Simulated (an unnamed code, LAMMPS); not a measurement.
# Ge in place of Si at several sites of amorphous Si0.85C0.15 (148 atoms), part 2 of 3

Aim: make Ge in place of Si at several sites of amorphous Si0.85C0.15 (148 atoms), relax each, and compare their energies.

unnamed code; Kohn-Sham DFT, PBE, PAW (set soft_2), plane waves.

The cell: 126 Si and 22 C. The quench rate of 50 K/ps far exceeds what a furnace or splat quench reaches. The starting topology of bonds comes from the classical model. Sampling is at Γ alone, for a cell whose shortest periodic width is 14 Å.

So far. Step 2 (Single point at the start): The r.m.s. force at the start is 0.49 eV/Å. Step 3 (Relaxation): The relaxation converged after 32 steps, 8.26 eV below its start, with a largest force component of 0.046 eV/Å.

### 4. Single point at the relaxed geometry

The electronic structure is read at the final geometry, in a run of its own.

File input.yaml:

```yaml
crystal:
  lattice:
    - [13.5152, 0.0, 0.0]
    - [0.0, 13.5152, 0.0]
    - [0.0, 0.0, 13.5152]
  atoms:
    - { symbol: Si, position: [0.55576, 0.17414, 0.97444] }
    - { symbol: Si, position: [0.17759, 0.98796, 0.31032] }
    - { symbol: Si, position: [0.95898, 0.85662, 0.63892] }
    - { symbol: Si, position: [0.76334, 0.5837, 0.91747] }
    - { symbol: Si, position: [0.33643, 0.03658, 0.84724] }
    - { symbol: Si, position: [0.39363, 0.22832, 0.06283] }
    [... 136 atom lines left out ...]
    - { symbol: C, position: [0.47069, 0.96894, 0.63947] }
    - { symbol: C, position: [0.17994, 0.85626, 0.12085] }
    - { symbol: C, position: [0.85453, 0.37527, 0.65635] }
    - { symbol: C, position: [0.61441, 0.68573, 0.69481] }
    - { symbol: C, position: [0.76292, 0.16432, 0.2517] }
    - { symbol: C, position: [0.98356, 0.27756, 0.14803] }
kpoints:
  mp_grid: { grid: [1, 1, 1] }
hamiltonian:
  xc: pbe
scf:
  occupations: { method: gaussian, width: 0.025 }
output:
  forces: true
  stress: true
  populations: true
  dos:
    method: { smearing: { sigma: 0.1 } }
    de: 0.1
    projected: { site_lists: { C: [C], Si: [Si] } }
  eigenvalues: true
  write_density: true
  write_potential: true
  volumetric_format: npy
  elf: true
```

Started as:

```bash
dft run input.yaml --threads 4 --pin off --max-ram 8192MiB --backend cpu --events-out ev --progress --plain --runs-dir out
```

Numbers of over 12 decimals in the logs are rounded to 6 here.

The program printed:

```text
[...]
Crystal: 148 atoms, lattice volume = 2468.695 Å³
Basis set: ecut = 420 eV, 48489 PW (Γ), exchange–correlation on 192×192×192 points (8 copies of the dense FFT grid, shifted against one another)
Bands: 444, of which v1, the nominal top of the filled ones, is band 296 counted from 1 (295 counted from 0)
Symmetry: 1 space group operations
[...]
k-points: 1
[...]
SCF iter   1: F=—  HF=-85581.333622 eV  |F-HF|=—  |Δ(HF+E_count)|=         —  Δρ=4.37e-3  dr2=1.13e0  ethr=1.77e-3  ⟨swp⟩=6.0  Hψ=2059  notcnv=0  defer=64
[...]
SCF iter   8: F=-85581.161173 eV  HF=-85581.161173 eV  |F-HF|=7.04e-9  |Δ(HF+E_count)|=   4.68e-7  Δρ=1.13e-6  dr2=8.05e-8  ethr=1.69e-11  ⟨swp⟩=17.0  Hψ=4173  notcnv=0
SCF 1 converged in 8 iterations: F = -85581.161173 eV  dr2 = 8.05e-8
[...]
SCF converged after 8 iterations
Free energy (F): -85581.161173 eV
[...]
Internal energy: -85581.161169 eV  (E = F + TS)
E sigma→0 (E₀):  -85581.161171 eV
Entropy (-TS):   -0.000003 eV (-0.000 meV/atom)
Fermi energy:    7.663281 eV
[...]
--- Forces (eV/Å), atoms counted from 1 ---
  atom   1  Si     0.00197226    -0.00314124     0.00094715
  atom   2  Si    -0.00150278     0.00346619     0.00580115
  atom   3  Si    -0.00409945    -0.00085432     0.00258769
  atom   4  Si    -0.00261326    -0.00313862     0.00014327
  atom   5  Si    -0.00023602     0.00123459     0.00400595
  atom   6  Si    -0.00043306     0.00108855     0.00112296
  atom   7  Si     0.00422301    -0.00242590    -0.00330269
  atom   8  Si    -0.00300514    -0.00723360    -0.00407335
  atom   9  Si    -0.00307566     0.00215475    -0.00007894
  atom  10  Si     0.00236369    -0.00210857     0.00978763
  atom  11  Si     0.00005194    -0.00034484     0.00469930
  atom  12  Si     0.00008457    -0.00076217     0.00033653
  atom  13  Si     0.00052411    -0.00089700    -0.00562504
  atom  14  Si     0.00168426     0.00177901     0.00331200
[...]
atom 147  C      0.00153146    -0.00020560     0.00004741
  atom 148  C     -0.00090155     0.00080612     0.00135655
  max |Σ_I F_I| component: 6.90e-5 eV/Å
--- Stress (GPa, compression-positive) ---
        0.230349      -1.377492      -0.624485
       -1.377492       2.711000      -0.662413
       -0.624485      -0.662413       2.561012
  P = ⅓ Tr σ = 1.8341 GPa (18.341 kbar)
--- Band table (eV) ---
[...]
--- Löwdin populations: 148 sites ---
  site symbol       q [e]
     0     Si      3.8954
     1     Si      3.7250
     2     Si      3.9912
[...]
147      C      4.8512
  spilling = 0.012204 (of n_electrons = 592.000000)
```

The job ended after 50 s (4 threads of Arm Neoverse V2, shared host; peak memory 3 GiB).

Numbers from this run:

```
free energy                                      : -85581.1612 eV
free energy per atom                             : -578.2511 eV/atom
SCF cycles                                       : 8
pressure                                         : 1.834 GPa
r.m.s. force component                           : 0.00612 eV/Å
longest force                                    : 0.05073 eV/Å
Fermi energy                                     : 7.663 eV
gap (highest filled to lowest empty level) : 0.1507 eV
spilling of the projection                       : 0.0122
```

Löwdin charges by element and coordination (they lack the spilled electrons, 0.049 e an atom on average):

```tsv
element	coordination	atoms	mean charge (e)	spread	least	most
C	all	22	-0.605	0.264	-0.891	0.0948
C	3	8	-0.410	0.287	-0.848	0.0948
C	4	14	-0.717	0.166	-0.891	-0.331
Si	all	126	0.163	0.174	-0.0378	0.649
Si	4	94	0.164	0.176	-0.0378	0.649
Si	5	28	0.144	0.146	-0.0312	0.551
Si	6	4	0.267	0.247	-0.0239	0.620
```

States in the cell by windows of 1 eV, zero at the Fermi level; the larger projections on atomic orbitals stand beside the total:

```tsv
from (eV)	to (eV)	total	Si p	Si s	C p
-10	-9	42.3	13.8	23.4	4.0
-9	-8	34.8	12.8	16.0	4.9
-8	-7	39.0	15.1	16.1	6.7
-7	-6	45.4	20.4	15.0	8.8
-6	-5	48.8	29.1	9.8	8.9
-5	-4	57.5	39.4	7.0	9.9
-4	-3	66.7	50.0	6.5	8.9
-3	-2	68.5	54.4	5.3	7.2
-2	-1	59.9	47.5	4.4	6.1
-1	0	31.2	22.8	3.6	3.2
0	1	41.6	25.7	8.1	2.8
1	2	65.3	37.7	12.7	3.8
2	3	78.9	44.8	13.2	4.2
3	4	77.3	42.9	10.8	3.6
```

Between -17 and -10 eV lie 99 more states.

The levels nearest the highest filled one (over half full), pooled over k-points and spins:

```tsv
level less the highest filled one (eV)	occupation
-0.432	2
-0.413	2
-0.263	2
-0.191	2
-0.126	2
0	2
0.151	0
0.228	0
0.297	0
0.330	0
0.378	0
0.468	0
```

Electrostatic potential energy in the ab plane at fractional z = 0.076, with atoms of Si and C within 0.2 Å of it. With pseudopotentials it is smooth inside the atoms' cores, unlike the true potential.

Values in eV, 13 rows by 16 columns, each cell a mean:
```
-13 -10   7   7   9   9   2   2   3  -4   3 -14   2  10  10   7
-31 -25  -1   0   5   7  -2  -3   8  10  -3 -41 -17   8   9   5
  6   7   6   4   1   8   9   6   9  10   6 -10  -1 -16 -10   8
 10   9   9   9   9   8   7   9   9  10  10   9   5 -13  -8   9
  0 -18   2  10   8 -20 -31   3   4   7   9  -5 -30  -2   9  10
 -4 -28   0  10   9  -9 -16   6   8   3  -3  -3 -21   1   7   8
  9   8   7   8   6  -9   1  10   9 -18 -41  -1   9   8   7   9
 10   7   6   9   7  -5   3  10  10   4  -3   7  10   4   1   9
  4 -30 -18   8  10   8   7   9   9  -5 -25   3  10   4   0   8
  5 -11  -4   6   6  -7 -30  -1   7   2  -6   6  10   9   6   4
  3   9   9   6   6  -4 -24   1   8   9  10  10  10   7 -23 -35
  3   1   3 -13   0   3   4   9   5  -1   8   9   6   4  -5 -11
  4   0   0 -27  -5   2   4   8 -17 -43  -6 -27  -4   5   9   9
```
Columns run along a (13.5 Å; values clipped at the 3rd and 97th percentile), rows up along b (13.5 Å). Atoms in or near the plane, at fractional coordinates: Si at (0.39, 0.23), Si at (0.94, 0.17), Si at (0.64, 0.49), Si at (0.38, 0.62), Si at (0.72, 0.87), Si at (0.05, 0.90), Si at (0.58, 0.03), C at (0.72, 0.01).

ELF in the ab plane at fractional z = 0.076, with atoms of Si and C within 0.2 Å of it. It is the smooth field of the valence electrons, not physical close to the nuclei.

Ten even steps from '0' (0.04) to '9' (0.91), each cell a mean:
```
67774211222123676557986567877741001235
64345432100013555666664235899741000257
64359987753245567887310134333565311147
76568878996565568998410266433899753336
44333357876553236886310256545898667753
10000112333321002343100112222575358863
01233311001123222222211000002688767741
25788641001355456776542100135799864210
67666631003553337998654201343346631113
87444531002554446876676533564335654457
76456753101479986433589867888656665566
33356664323578985201588645886322233333
00013444445555664100366555773113444321
00146664334689974100147999741147887520
01468874112578863000147898630148998520
24434453100134442100256556752126776432
55423366432234555432366436874112333444
54434788766776335764356656764100013566
53113466557886334764334433321000234577
54200123444466655542223210000014674233
98643344554336886311345310000147997447
99768885357766775212566532345556888668
66569996369997665224433378778874443224
46677775357776775346643499624863111012
```
Columns run along a (13.5 Å), rows up along b (13.5 Å). Atoms in or near the plane, at fractional coordinates: Si at (0.39, 0.23), Si at (0.94, 0.17), Si at (0.64, 0.49), Si at (0.38, 0.62), Si at (0.72, 0.87), Si at (0.05, 0.90), Si at (0.58, 0.03), C at (0.72, 0.01).

The highest filled and lowest empty levels differ by 0.151 eV (at Γ alone); a semilocal functional tends to put such gaps too low. In a disordered cell it changes from sample to sample, and tail or defect levels can set it. Mean Löwdin charges: C -0.60, Si +0.16 e (they miss 1.2 % of the electrons, so they add up to more than the cell's charge). Within 0.4 eV of the Fermi level the largest share is Si p (71 % of the projected weight).

### 5. Ge on a site of Si, site Si103

The site has 4 bonded neighbours (Si2C2) at 2.18 Å on average, by cutoffs that count no bonds between two metal atoms or like ions. The change is made in the relaxed cell and the atoms are relaxed again.

File input.yaml:

```yaml
crystal:
  lattice:
    - [13.5152, 0.0, 0.0]
    - [0.0, 13.5152, 0.0]
    - [0.0, 0.0, 13.5152]
  atoms:
    [... atom lines 1 to 99 left out ...]
    - { symbol: Si, position: [0.85861, 0.97743, 0.72937] }
    - { symbol: Si, position: [0.85044, 0.15665, 0.5091] }
    - { symbol: Si, position: [0.75943, 0.31266, 0.90673] }
    - { symbol: Ge, position: [0.43808, 0.74852, 0.78943] }
    - { symbol: Si, position: [0.67425, 0.06936, 0.31593] }
    - { symbol: Si, position: [0.02857, 0.07107, 0.30164] }
    - { symbol: Si, position: [0.31968, 0.27388, 0.74386] }
    [... atom lines 107 to 148 left out ...]
kpoints:
  mp_grid: { grid: [1, 1, 1] }
hamiltonian:
  xc: pbe
scf:
  occupations: { method: gaussian, width: 0.025 }
output:
  forces: true
  eigenvalues: true
relax:
  f_tol: 0.05
  max_steps: 90
```

The program printed:

```text
[...]
Crystal: 148 atoms, lattice volume = 2468.695 Å³
Basis set: ecut = 420 eV, 48489 PW (Γ), exchange–correlation on 192×192×192 points (8 copies of the dense FFT grid, shifted against one another)
Bands: 449, of which v1, the nominal top of the filled ones, is band 301 counted from 1 (300 counted from 0)
Symmetry: 1 space group operations
[...]
k-points: 1
[...]
SCF iter   1: F=—  HF=-89239.860783 eV  |F-HF|=—  |Δ(HF+E_count)|=         —  Δρ=4.36e-3  dr2=1.14e0  ethr=1.77e-3  ⟨swp⟩=6.0  Hψ=2073  notcnv=0  defer=62
[...]
SCF iter   5: F=—  HF=-89239.687888 eV  |F-HF|=—  |Δ(HF+E_count)|=   2.47e-4  Δρ=4.68e-5  dr2=8.54e-5  ethr=1.06e-7  ⟨swp⟩=2.0  Hψ=613  notcnv=0  defer=137
SCF iter   6: F=-89239.687882 eV  HF=-89239.687889 eV  |F-HF|=7.26e-6  |Δ(HF+E_count)|=   7.45e-7  Δρ=2.06e-5  dr2=1.27e-5  ethr=1.04e-8  ⟨swp⟩=14.0  Hψ=2772  notcnv=0
SCF 1 converged in 6 iterations: F = -89239.687882 eV  dr2 = 1.27e-5
[...]
relax step   1: F+E_penalty+E_count = -89239.68788175 eV  Δ(F+E_penalty+E_count) = +0.000e0 eV  max|allowed force component| = 1.091e0 eV/Å  Δτ_max = 0.0000 Å  (6 SCF iters, dr2 threshold 6.25e-5 eV, accepted)
[...]
relax step   2: F+E_penalty+E_count = -89239.83456016 eV  Δ(F+E_penalty+E_count) = -1.467e-1 eV  max|allowed force component| = 6.075e-1 eV/Å  Δτ_max = 0.0662 Å  (6 SCF iters, dr2 threshold 7.44e-5 eV, accepted)
[...]
relax step   3: F+E_penalty+E_count = -89239.90217184 eV  Δ(F+E_penalty+E_count) = -6.761e-2 eV  max|allowed force component| = 1.286e-1 eV/Å  Δτ_max = 0.0753 Å  (6 SCF iters, dr2 threshold 2.31e-5 eV, accepted)
relax step   4: F+E_penalty+E_count = -89239.52371508 eV  Δ(F+E_penalty+E_count) = +3.785e-1 eV  max|allowed force component| = 8.314e-1 eV/Å  Δτ_max = 0.2000 Å  (8 SCF iters, rejected (line search))
[...]
relax step   5: F+E_penalty+E_count = -89239.91500674 eV  Δ(F+E_penalty+E_count) = -1.283e-2 eV  max|allowed force component| = 3.167e-2 eV/Å  Δτ_max = 0.0420 Å  (8 SCF iters, accepted)
SCF converged after 8 iterations
Free energy (F): -89239.915007 eV
[...]
Internal energy: -89239.914997 eV  (E = F + TS)
E sigma→0 (E₀):  -89239.915002 eV
Entropy (-TS):   -0.000010 eV (-0.000 meV/atom)
Fermi energy:    7.683102 eV
[...]
Σ components = -89239.915007   (vs F -89239.915007, Δ=0.00e0)
--- Forces (eV/Å), atoms counted from 1 ---
  atom   1  Si    -0.00039522     0.00029597     0.00291980
  atom   2  Si    -0.00027481     0.00338419     0.00284031
  atom   3  Si     0.00218877    -0.00448008    -0.00020396
  atom   4  Si    -0.00466922    -0.00000850    -0.00028158
[...]
atom 148  C      0.00264533     0.00052806    -0.00241325
  max |Σ_I F_I| component: 5.01e-5 eV/Å
--- Band table (eV) ---
[...]
--- Relaxed structure (5 steps of the walk, 4 accepted, 0 SCFs on fresh bases) ---
  F+E_penalty+E_count = -89239.91500674 eV   max|allowed force component| = 3.167e-2 eV/Å
  atoms:
    - { symbol: Si, position: [0.555472, 0.173503, 0.974765] }
    - { symbol: Si, position: [0.177359, 0.987737, 0.310063] }
    - { symbol: Si, position: [0.956587, 0.856561, 0.638262] }
    - { symbol: Si, position: [0.762939, 0.582964, 0.917324] }
[...]
- { symbol: C, position: [0.983343, 0.277410, 0.148111] }
```

Wall time 2.9 min (4 threads); peak memory 3.2 GiB; 11 min of CPU time.

The relaxation converged after 5 steps, 0.227 eV below its start, with a largest force component of 0.032 eV/Å.

The surroundings of the Ge atom, after relaxation, nearest first, numbered as they follow in the input and with coordinates relative to it.

```tsv
atom	x	y	z	distance (Å)	bonds
Ge103	0.00	0.00	0.00	0.00	4
C134	1.26	-0.13	-1.61	2.05	4
C142	0.61	-1.77	1.04	2.14	4
Si82	1.22	1.61	1.29	2.40	4
C130	-0.81	-2.15	0.84	2.45	3
Si118	-2.35	0.59	-0.76	2.54	4
C146	2.43	-0.97	-1.30	2.92	3
Si59	2.30	-2.13	0.20	3.14	4
Si110	0.36	-1.37	-2.84	3.18	4
Si54	-2.15	-1.40	2.08	3.30	4
```

The column of bonds counts only the pairs Si-Si within 2.83 Å, Si-C within 2.28 Å, Si-Ge within 2.88 Å, C-C within 1.85 Å, C-Ge within 2.27 Å; other neighbours, such as metal atoms beside each other in a compound, aren't counted, and periodic images can show an atom twice.

The largest move is 0.17 Å, by Si82.

### 6. Ge on a site of Si, site Si126

The site has 6 bonded neighbours (Si6) at 2.50 Å on average. 

input.yaml, the sections that differ from step 5:

```yaml
crystal:
  lattice:
    - [13.5152, 0.0, 0.0]
    - [0.0, 13.5152, 0.0]
    - [0.0, 0.0, 13.5152]
  atoms:
    [... atom lines 1 to 122 left out ...]
    - { symbol: Si, position: [0.93235, 0.25859, 0.62464] }
    - { symbol: Si, position: [0.52957, 0.09806, 0.22428] }
    - { symbol: Si, position: [0.44475, 0.98421, 0.40772] }
    - { symbol: Ge, position: [0.39836, 0.81299, 0.3582] }
    - { symbol: C, position: [0.72068, 0.00652, 0.06508] }
    - { symbol: C, position: [0.67046, 0.653, 0.19483] }
    - { symbol: C, position: [0.69411, 0.69743, 0.62903] }
    [... atom lines 130 to 148 left out ...]
# kpoints, hamiltonian, scf, output, relax: as in step 5
```

The program printed:

```text
[...]
Crystal: 148 atoms, lattice volume = 2468.695 Å³
Basis set: ecut = 420 eV, 48489 PW (Γ), exchange–correlation on 192×192×192 points (8 copies of the dense FFT grid, shifted against one another)
Bands: 449, of which v1, the nominal top of the filled ones, is band 301 counted from 1 (300 counted from 0)
Symmetry: 1 space group operations
[...]
k-points: 1
[...]
SCF iter   1: F=—  HF=-89240.115563 eV  |F-HF|=—  |Δ(HF+E_count)|=         —  Δρ=4.37e-3  dr2=1.14e0  ethr=1.77e-3  ⟨swp⟩=6.0  Hψ=2073  notcnv=0  defer=62
[...]
SCF iter   5: F=—  HF=-89239.941559 eV  |F-HF|=—  |Δ(HF+E_count)|=   2.42e-4  Δρ=3.22e-5  dr2=6.51e-5  ethr=9.64e-8  ⟨swp⟩=2.0  Hψ=463  notcnv=0  defer=137
SCF iter   6: F=-89239.941586 eV  HF=-89239.941587 eV  |F-HF|=8.87e-7  |Δ(HF+E_count)|=   2.79e-5  Δρ=1.07e-5  dr2=8.41e-6  ethr=1.04e-8  ⟨swp⟩=14.0  Hψ=2433  notcnv=0
SCF 1 converged in 6 iterations: F = -89239.941586 eV  dr2 = 8.41e-6
[...]
relax step   1: F+E_penalty+E_count = -89239.94158634 eV  Δ(F+E_penalty+E_count) = +0.000e0 eV  max|allowed force component| = 5.679e-1 eV/Å  Δτ_max = 0.0000 Å  (6 SCF iters, dr2 threshold 6.25e-5 eV, accepted)
[...]
relax step   2: F+E_penalty+E_count = -89240.04263579 eV  Δ(F+E_penalty+E_count) = -1.010e-1 eV  max|allowed force component| = 1.653e-1 eV/Å  Δτ_max = 0.0930 Å  (6 SCF iters, dr2 threshold 2.02e-5 eV, accepted)
[...]
relax step   3: F+E_penalty+E_count = -89240.06476434 eV  Δ(F+E_penalty+E_count) = -2.213e-2 eV  max|allowed force component| = 8.719e-2 eV/Å  Δτ_max = 0.0593 Å  (7 SCF iters, accepted)
relax step   4: F+E_penalty+E_count = -89239.98412859 eV  Δ(F+E_penalty+E_count) = +8.064e-2 eV  max|allowed force component| = 3.237e-1 eV/Å  Δτ_max = 0.1618 Å  (8 SCF iters, rejected (line search))
[...]
relax step   5: F+E_penalty+E_count = -89240.07324969 eV  Δ(F+E_penalty+E_count) = -8.485e-3 eV  max|allowed force component| = 3.354e-2 eV/Å  Δτ_max = 0.0547 Å  (8 SCF iters, accepted)
SCF converged after 8 iterations
Free energy (F): -89240.073250 eV
[...]
Internal energy: -89240.073246 eV  (E = F + TS)
E sigma→0 (E₀):  -89240.073248 eV
Entropy (-TS):   -0.000004 eV (-0.000 meV/atom)
Fermi energy:    7.691519 eV
[...]
Σ components = -89240.073250   (vs F -89240.073250, Δ=0.00e0)
--- Forces (eV/Å), atoms counted from 1 ---
  atom   1  Si    -0.00248092     0.00283352     0.00861579
  atom   2  Si    -0.00282340    -0.00067225    -0.00231485
  atom   3  Si     0.00309004     0.00271194     0.00065920
  atom   4  Si     0.00543354     0.00610401     0.00355793
[...]
atom 148  C     -0.00449868    -0.00351587     0.00404241
  max |Σ_I F_I| component: 3.39e-5 eV/Å
--- Band table (eV) ---
[...]
--- Relaxed structure (5 steps of the walk, 4 accepted, 0 SCFs on fresh bases) ---
  F+E_penalty+E_count = -89240.07324969 eV   max|allowed force component| = 3.354e-2 eV/Å
  atoms:
    - { symbol: Si, position: [0.556658, 0.174855, 0.973826] }
    - { symbol: Si, position: [0.178493, 0.987646, 0.311410] }
    - { symbol: Si, position: [0.958656, 0.856260, 0.638805] }
    - { symbol: Si, position: [0.763123, 0.583311, 0.917567] }
[...]
- { symbol: C, position: [0.983798, 0.277461, 0.148144] }
```

Run time: 2.8 min. Hardware: 4 threads; peak memory 3.2 GiB; 11 min of CPU time.

The relaxation converged after 5 steps, 0.132 eV below its start, with a largest force component of 0.034 eV/Å.

### 7. Ge on a site of Si, site Si45

The site has 4 bonded neighbours (Si4) at 2.34 Å on average. 

Input and log are left out; they have the form of those shown for this kind of step.

Elapsed: 98 s, on 4 threads of Arm Neoverse V2, shared host; peak memory 3.2 GiB.

The relaxation converged after 3 steps, 0.0608 eV below its start, with a largest force component of 0.028 eV/Å.

### 8. Ge on a site of Si, site Si30

The site has 4 bonded neighbours (Si3C) at 2.28 Å on average. 

Input and log are left out; they have the form of those shown for this kind of step.

Wall time 3 min (4 threads of Arm Neoverse V2, shared host); peak memory 3.2 GiB; 11 min of CPU time.

The relaxation converged after 5 steps, 0.127 eV below its start, with a largest force component of 0.025 eV/Å.

Local excerpt of 10 atoms (numbers count through the whole input) about the Ge atom, after relaxation; x, y, z are measured from there.

```tsv
atom	x	y	z	distance (Å)	bonds
Ge30	0.00	0.00	0.00	0.00	4
C137	1.61	-1.08	0.66	2.05	4
Si122	-0.82	-1.43	-1.75	2.40	4
Si21	-1.87	-0.61	1.40	2.41	5
Si104	-0.34	2.49	-0.21	2.52	4
Si7	2.19	-0.05	2.15	3.07	4
Si68	2.91	-1.08	-0.76	3.19	4
Si25	1.11	-2.90	0.91	3.24	4
Si74	0.33	-0.36	-3.46	3.49	4
C131	-0.55	-3.65	0.54	3.73	3
```

The column of bonds counts only the pairs Si-Si within 2.77 Å, Si-C within 2.23 Å, Si-Ge within 2.83 Å, C-C within 1.85 Å, C-Ge within 2.39 Å; other neighbours, such as metal atoms beside each other in a compound, aren't counted, and periodic images can show an atom twice.

The largest move is 0.10 Å, by Si104.

(Part 2 of 3 ends here.)

[Logs are printed without paths, hosts, clocks, repeated set-up lines and the standing remarks that a program may print on its own settings, such as how far it seeks lower states.]

[Hosts, paths, dates, database ids (printed as entryN), source tags and the programs' standing remarks are cut or masked in the printed files.]
